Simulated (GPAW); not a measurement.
**A GW run on CaBr2 (2H monolayer) in GPAW, with inputs changed**

Aim: change inputs of a GW run on CaBr2 (2H monolayer) and see what moves.

Method: PBE and many-body steps on it, plane waves, in GPAW 26.7.0.

### Step 1. Set-up

The cell holds 3 atoms: 1 Ca and 2 Br. Its edges and angles: a = 4.125 Å, b = 4.125 Å, c = 14.700 Å, α = 90.0°, β = 90.0°, γ = 120.0°. Vacuum lies along c.

Structure file:

```cif
data_structure
_symmetry_space_group_name_H-M 'P 1'
_symmetry_Int_Tables_number 1
_cell_length_a 4.1246
_cell_length_b 4.1246
_cell_length_c 14.7000
_cell_angle_alpha 90.000
_cell_angle_beta 90.000
_cell_angle_gamma 120.000
_cell_volume 216.57
loop_
_atom_site_label
_atom_site_type_symbol
_atom_site_fract_x
_atom_site_fract_y
_atom_site_fract_z
_atom_site_occupancy
Ca1 Ca 0.33333 0.66667 0.50000 1
Br2 Br 0.66667 0.33333 0.61941 1
Br3 Br 0.66667 0.33333 0.38059 1
```

The structure was relaxed with PBE. The runs that relaxed it are not among those shown.

### Step 2. Base

This step: GPAW 26.7.0; G0W0 on PBE, plane waves, PAW.

Now the one-shot GW correction: screening in the RPA, then the self-energy of the levels asked for.

File run.py:

```python
import json
import numpy as np
from gpaw.mpi import world
from gpaw.response.g0w0 import G0W0

gw = G0W0('full.gpw',
    filename='gw',
    kpts=[0, 6],
    bands=(10, 14),
    ecut=24,
    nbands=57,
    truncation='2D',
    integrate_gamma='sphere',
    q0_correction=True,
    frequencies={'type': 'nonlinear', 'domega0': 0.15, 'omega2': 15.0},
    eta=0.1,
    nblocksmax=True)
gw.calculate()
res = {mode: {k: v for k, v in r.items() if k != 'sigma_eskwn'}
       for mode, r in gw.all_results.items()}

if world.rank == 0:
    with open('result.json', 'w') as f:
        json.dump(res, f, default=lambda x: x.tolist())
```

Started as:

```
$ mpirun -n 8 gpaw python run.py
```

Numbers of over 12 decimals in the logs are rounded to 6 here.

Output:

```text
Using integrator: PointIntegrator
NonLinearFrequencyDescriptor(from 0.000 to 62.662 eV, 154 points)
Nonperiodic BCs:  [False False  True]
Using integrator: PointIntegrator
NonLinearFrequencyDescriptor(from 0.000 to 62.662 eV, 154 points)
Nonperiodic BCs:  [False False  True]
Applying analytical 2D correction to W:
    Evaluating Gamma point contribution to W on a 23x23x1 grid
  ___  _ _ _
 |   || | | |
 | | || | | |
 |__ ||_____|
 |___|

BZ k-points: Symmetries present (total): 12

  [... matrices ...]
36 k-points: 6 x 6 x 1 Monkhorst-Pack grid + [1/12,1/12,0.000000]
7 k-points in the irreducible part of the Brillouin zone
       k-points in crystal coordinates                weights
   0:     0.00000000    0.00000000    0.00000000          1/36
   1:     0.16666667    0.00000000    0.00000000          6/36
   2:     0.33333333   -0.16666667    0.00000000          6/36
   3:     0.33333333    0.00000000    0.00000000          6/36
   4:     0.33333333    0.33333333    0.00000000          2/36
   5:     0.50000000    0.33333333    0.00000000         12/36
   6:     0.50000000    0.50000000    0.00000000          3/36

Distributing spins, k-points and bands (1 x 2 x 4) over 1 process
Number of blocks: 8

Quasi particle states:
k-points (IBZ indices): [0, 6]
Band range: (10, 14)
  [... matrices ...]
Computational parameters:
Plane wave cut-off: 24 eV
Number of bands: 57
Coulomb cutoff: 2D
Broadening: 0.1 eV

fxc modes: GW
Kernel: RPA
Using full-frequency real axis integration
Summing all q:

Calculating screened Coulomb potential
2D Coulomb truncation
NonLinearFrequencyDescriptor(from 0.000 to 62.662 eV, 154 points)
Removing empty qpoint cache files...

Calculating chi0 body with:
    Ground state adapter containing:
    Number of spins: 1
    Number of kpoints: 36
    Number of irreducible kpoints: 7
    Number of completely occupied states: 12
    Number of partially occupied states: 12
    Occupied states memory: 5.81396484375 M / cpu

    Linear response parametrization:
    q_c: [1.3877787807814457e-17, 1.3877787807814457e-17, 0.0]
    Number of frequency points: 154
    Planewave cutoff: 24.0
    Number of bands: 57
    Number of planewaves: 65
    Broadening (eta): 0.1
    comm.size: 8
    kncomm.size: 1
    blockcomm.size: 8

    Memory estimate of potentially large arrays:
        chi0_wGG: 1.241016 M / cpu
Integrating chi0 body.

Symmetries of q_c:
    Direct symmetries (Uq -> q): 12
    Indirect symmetries (TUq -> q): 12
In total 24 allowed symmetries.

  [... matrices ...]
7 groups of equivalent kpoints. 80.555556% reduction.

Integral kind: spectral function
Integrating chi0 head and wings.

Symmetries of q_c:
    Direct symmetries (Uq -> q): 12
    Indirect symmetries (TUq -> q): 12
In total 24 allowed symmetries.

  [... matrices ...]
7 groups of equivalent kpoints. 80.555556% reduction.

Integral kind: spectral function wings

Calculating chi0 body with:
    Ground state adapter containing:
    Number of spins: 1
    Number of kpoints: 36
    Number of irreducible kpoints: 7
    Number of completely occupied states: 12
    Number of partially occupied states: 12
[... the further q-points ...]

Results:
f:      Occupation numbers
eps:     KS-eigenvalues [eV]
vxc:     KS vxc [eV]
exx:     Exact exchange [eV]
sigma:   Self-energies [eV]
dsigma:  Self-energy derivatives
Z:       Renormalization factors
qp:      QP-energies [eV]

k-point 0 (0): (0.000, 0.000, 0.000)                GW
band       f     eps     vxc     exx   sigma  dsigma       Z      qp
                                                                   GW
  10   1.000  -4.002 -15.957 -19.518   2.141  -0.227   0.815  -5.159
  11   1.000  -3.998 -15.188 -18.986   2.142  -0.237   0.808  -5.338
  12   0.000   0.791  -8.783  -5.062  -2.235  -0.163   0.860   2.068
  13   0.000   1.472 -13.957  -7.342  -2.933  -0.222   0.818   4.485

k-point 1 (6): (0.500, 0.500, 0.000)                GW
band       f     eps     vxc     exx   sigma  dsigma       Z      qp
                                                                   GW
  10   1.000  -4.448 -15.434 -19.263   2.209  -0.244   0.804  -5.751
  11   1.000  -3.895 -15.644 -19.346   2.160  -0.227   0.815  -5.152
  12   0.000   0.308 -10.946  -5.688  -2.650  -0.191   0.840   2.498
  13   0.000   2.290 -14.298  -7.779  -2.802  -0.222   0.819   5.333
```

Elapsed: 21 s, on 8 MPI ranks of Arm Neoverse V1, shared host; peak memory 2.4 GiB; 2.8 min of CPU time.

This step gave:

* G0W0 gap on the points computed: 7.220 eV
* least direct G0W0 gap on the computed points: 7.228 eV
* Z at the valence top: 0.8150
* Z at the conduction bottom: 0.8599
* starting gap on the mesh: 4.203 eV
* k of the valence top: 0.5, 0.5, 0
* k of the conduction bottom: 0, 0, 0

The gap on the mesh goes from 4.20 eV to 7.22 eV, a correction of +3.02 eV.

### Step 3. No empty band in the sums

Edit run.py of step 2 so:

```diff
@@ -9,4 +9,4 @@
     bands=(10, 14),
-    ecut=24,
-    nbands=57,
+    ecut=32,
+    nbands=12,
     truncation='2D',
```

Started as:

```
$ mpirun -n 8 gpaw python run.py
```

Output:

```text
Using integrator: PointIntegrator
NonLinearFrequencyDescriptor(from 0.000 to 39.532 eV, 127 points)
Nonperiodic BCs:  [False False  True]
Using integrator: PointIntegrator
NonLinearFrequencyDescriptor(from 0.000 to 39.532 eV, 127 points)
Nonperiodic BCs:  [False False  True]
Applying analytical 2D correction to W:
    Evaluating Gamma point contribution to W on a 23x23x1 grid
  ___  _ _ _
 |   || | | |
 | | || | | |
 |__ ||_____|
 |___|

BZ k-points: Symmetries present (total): 12

  [... matrices ...]
36 k-points: 6 x 6 x 1 Monkhorst-Pack grid + [1/12,1/12,0.000000]
7 k-points in the irreducible part of the Brillouin zone
       k-points in crystal coordinates                weights
   0:     0.00000000    0.00000000    0.00000000          1/36
   1:     0.16666667    0.00000000    0.00000000          6/36
   2:     0.33333333   -0.16666667    0.00000000          6/36
   3:     0.33333333    0.00000000    0.00000000          6/36
   4:     0.33333333    0.33333333    0.00000000          2/36
   5:     0.50000000    0.33333333    0.00000000         12/36
   6:     0.50000000    0.50000000    0.00000000          3/36

Distributing spins, k-points and bands (1 x 2 x 4) over 1 process
Number of blocks: 8

Quasi particle states:
k-points (IBZ indices): [0, 6]
Band range: (10, 14)
  [... matrices ...]
Computational parameters:
Plane wave cut-off: 32 eV
Number of bands: 12
Coulomb cutoff: 2D
Broadening: 0.1 eV

fxc modes: GW
Kernel: RPA
Using full-frequency real axis integration
Summing all q:

Calculating screened Coulomb potential
2D Coulomb truncation
NonLinearFrequencyDescriptor(from 0.000 to 39.532 eV, 127 points)
Removing empty qpoint cache files...

Calculating chi0 body with:
    Ground state adapter containing:
    Number of spins: 1
    Number of kpoints: 36
[...]
q_c: [1.3877787807814457e-17, 1.3877787807814457e-17, 0.0]
    Number of frequency points: 127
    Planewave cutoff: 32.0
    Number of bands: 12
    Number of planewaves: 79
    Broadening (eta): 0.1
    comm.size: 8
    kncomm.size: 1
    blockcomm.size: 8

    Memory estimate of potentially large arrays:
        chi0_wGG: 1.511778 M / cpu
Integrating chi0 body.

Symmetries of q_c:
    Direct symmetries (Uq -> q): 12
    Indirect symmetries (TUq -> q): 12
In total 24 allowed symmetries.

  [... matrices ...]
7 groups of equivalent kpoints. 80.555556% reduction.

Integral kind: spectral function
Integrating chi0 head and wings.

Symmetries of q_c:
    Direct symmetries (Uq -> q): 12
    Indirect symmetries (TUq -> q): 12
In total 24 allowed symmetries.

  [... matrices ...]
7 groups of equivalent kpoints. 80.555556% reduction.

Integral kind: spectral function wings

Calculating chi0 body with:
    Ground state adapter containing:
    Number of spins: 1
    Number of kpoints: 36
    Number of irreducible kpoints: 7
    Number of completely occupied states: 12
    Number of partially occupied states: 12
[... the further q-points ...]

Results:
f:      Occupation numbers
eps:     KS-eigenvalues [eV]
vxc:     KS vxc [eV]
exx:     Exact exchange [eV]
sigma:   Self-energies [eV]
dsigma:  Self-energy derivatives
Z:       Renormalization factors
qp:      QP-energies [eV]

k-point 0 (0): (0.000, 0.000, 0.000)                GW
band       f     eps     vxc     exx   sigma  dsigma       Z      qp
                                                                   GW
  10   1.000  -4.002 -15.957 -19.518   0.000   0.000   1.000  -7.563
  11   1.000  -3.998 -15.188 -18.986   0.000   0.000   1.000  -7.797
  12   0.000   0.791  -8.783  -5.062   0.000   0.000   1.000   4.512
[...]
k-point 1 (6): (0.500, 0.500, 0.000)                GW
band       f     eps     vxc     exx   sigma  dsigma       Z      qp
                                                                   GW
[...]
12   0.000   0.308 -10.946  -5.688   0.000   0.000   1.000   5.566
  13   0.000   2.290 -14.298  -7.779   0.000   0.000   1.000   8.809
```

It took 13 s on 8 MPI ranks; peak memory 2.4 GiB.

The run ended normally, though the input holds a fault or crude settings.

The fault put into this input: no empty band in the sums. It printed a gap of 12.08 eV, an artefact of the input.

### Step 4. The runs together

Times are wall times on 8 MPI ranks of Arm Neoverse V1, shared host, good to a factor of about two.

```tsv
run	mesh	bands	screening cutoff (eV)	DFT gap (eV)	gap on the mesh (eV)	direct (eV)	time
base	6×6×1	57	24	4.203	7.220	7.228	21 s
```

### Step 5. What came out

| Quantity | Value |
| --- | --- |
| base | 7.220 eV |
| known limits | not at the basis limit; no spin-orbit coupling |

**Reading.** Bands and cutoff are finite, so the gap is not at the basis limit. The miss can reach some tenths of an eV and take either sign; the mesh is an error of its own. These stock PAW sets were not made for GW; the filled d or f shell of Br lies in the frozen core, which bears on start and correction. In the G0W0 run levels were corrected at 2 k points alone, so a gap called «on the mesh» is the least over those, and an edge elsewhere would be missed. Mesh or cutoff lie under what a gap needs, so these runs test behaviour and cost; their gaps are not to be quoted. The many-body steps are scalar-relativistic: spin-orbit coupling is not in them.

[Paths, hosts, dates, memory and timing lines, banners, echoed tables and standing remarks are left out of the program output.]

[Logs are printed without paths, hosts, clocks, repeated set-up lines and the standing remarks that a program may print on its own settings, such as how far it seeks lower states.]

[Runs of the session that timed out or met a known fault of the program may be left out.]

[Hosts, paths, dates, database ids (printed as entryN), source tags and the programs' standing remarks are cut or masked in the printed files.]
